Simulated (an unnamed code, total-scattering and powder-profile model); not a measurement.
**One structure, several PDFs: BaCu3N**

Space group Pm-3m (no. 221), a = 4.3036 Å.

| site | atom | x | y | z |
| --- | --- | --- | --- | --- |
| 1a | Ba | 0 | 0 | 0 |
| 3c | Cu | 1/2 | 0 | 1/2 |
| 1b | N | 1/2 | 1/2 | 1/2 |

The structure is made up (other elements in a known structure type) and was relaxed with DFT (PBEsol) in that symmetry; it need not be stable.

Simulated PDF in the usual small-box form: Gaussian pair peaks weighted by bi bj/⟨b⟩² (atomic numbers for X-rays), the baseline −4πρ₀r, resolution damping and a Fourier cut at Qmax. Base settings: X-ray weights (bi = Z), Uiso Ba 0.0031, Cu 0.0033, N 0.006 Å², Qmax 27 Å⁻¹, Qdamp 0.03 Å⁻¹, Qbroad 0.02 Å⁻¹, δ₂ 1 Å², r up to 10.0 Å.

Maxima of clear prominence from the shortest distance on (24 at most), r in Å (G in Å⁻²): 3.04 (19.3), 3.76 (-1.3), 4.30 (5.4), 4.78 (-2.0), 5.27 (19.8), 6.08 (7.4), 6.80 (13.1), 7.46 (0.7), 8.05 (24.2), 8.60 (-1.8), 9.13 (13.1), 9.62 (7.2).

Change: Qmax to 35.

Maxima: 3.04 (20.0), 3.72 (-1.3), 4.30 (5.5), 4.81 (-1.9), 5.27 (20.5), 6.08 (7.5), 6.80 (13.4), 7.45 (0.9), 8.05 (25.0), 8.61 (-2.3), 9.13 (13.5), 9.62 (7.7). Against the base, the maximum nearest 3.04 Å goes from 19.3 to 20.0 Å⁻² (shells may merge or split there), the r.m.s. of G beyond 7.0 Å goes from 6.83 to 6.85 and the largest change of G is -0.8 Å⁻², at 8.2 Å. Qmax sets the resolution: a lower cut widens all peaks alike and adds ripples of period 2π/Qmax.

Change: Qmax to 12.

Maxima: 1.96 (-0.6), 2.41 (-0.7), 3.05 (12.8), 3.67 (0.6), 4.24 (2.8), 5.28 (12.6), 6.06 (2.6), 6.82 (9.0), 7.42 (2.3), 8.03 (15.5), 9.13 (6.2), 9.71 (2.0). Against the base, the maximum nearest 3.04 Å goes from 19.3 to 12.8 Å⁻² (shells may merge or split there), the r.m.s. of G beyond 7.0 Å goes from 6.83 to 5.58, the largest change of G is -8.9 Å⁻², at 8.1 Å and the ripple well below the shortest distance goes from 0.04 to 0.38. Qmax sets the resolution: a lower cut widens all peaks alike and adds ripples of period 2π/Qmax.

Change: Qdamp to 0.08.

Maxima: 3.04 (18.8), 3.76 (-1.2), 4.30 (5.2), 4.78 (-1.8), 5.27 (18.4), 6.08 (6.7), 6.80 (11.5), 7.46 (0.5), 8.05 (20.3), 8.60 (-1.5), 9.13 (10.4), 9.62 (5.6). Against the base, the maximum nearest 3.04 Å goes from 19.3 to 18.8 Å⁻² (shells may merge or split there), the r.m.s. of G beyond 7.0 Å goes from 6.83 to 5.63 and the largest change of G is -3.9 Å⁻², at 8.1 Å. Qdamp scales G by exp(−(Qdamp r)²/2), so it lowers the near peaks least.

Change: δ₂ to 4.

Maxima: 2.13 (-0.1), 2.74 (-1.1), 3.04 (23.0), 3.35 (-1.4), 3.78 (-0.9), 4.30 (6.2), 4.77 (-1.7), 5.27 (21.0), 6.08 (7.8), 6.80 (13.6), 7.12 (-2.7), 7.46 (0.8), 8.05 (24.8), 8.60 (-1.7), 9.13 (13.4), 9.62 (7.4). Against the base, the maximum nearest 3.04 Å goes from 19.3 to 23.0 Å⁻² (shells may merge or split there), the r.m.s. of G beyond 7.0 Å goes from 6.83 to 6.94, the largest change of G is +3.6 Å⁻², at 3.0 Å and the ripple well below the shortest distance goes from 0.04 to 0.13. δ₂ narrows mostly the nearest peaks, as correlated motion does.

**Question.** One more setting was changed from the base, and the maxima became 2.15 (4.7), 3.04 (11.3), 3.75 (0.1), 4.30 (3.3), 4.81 (6.7), 5.27 (11.1), 6.08 (4.3), 6.46 (4.7), 6.80 (6.4), 7.13 (-0.8), 7.46 (-0.8), 7.75 (0.7), 8.05 (13.2), 8.86 (4.4), 9.12 (6.1), 9.63 (4.1). Which, and how?

Against the base, the maximum nearest 3.04 Å goes from 19.3 to 11.3 Å⁻² (shells may merge or split there), the r.m.s. of G beyond 7.0 Å goes from 6.83 to 4.05 and the largest change of G is -11.0 Å⁻², at 8.1 Å. The change: the radiation to neutrons. Distances stay, weights change with bi bj.

Measured cost of a run of the study that this comes from (unnamed code, cell relaxation, PBEsol, spin-polarised, BaCu3N, 5 atoms, k-mesh 6×6×6, cutoff 420 eV): 18 s on 4 threads of Intel Xeon Platinum 8488C (Sapphire Rapids), shared host.

[A formula made up here can match a known compound.]
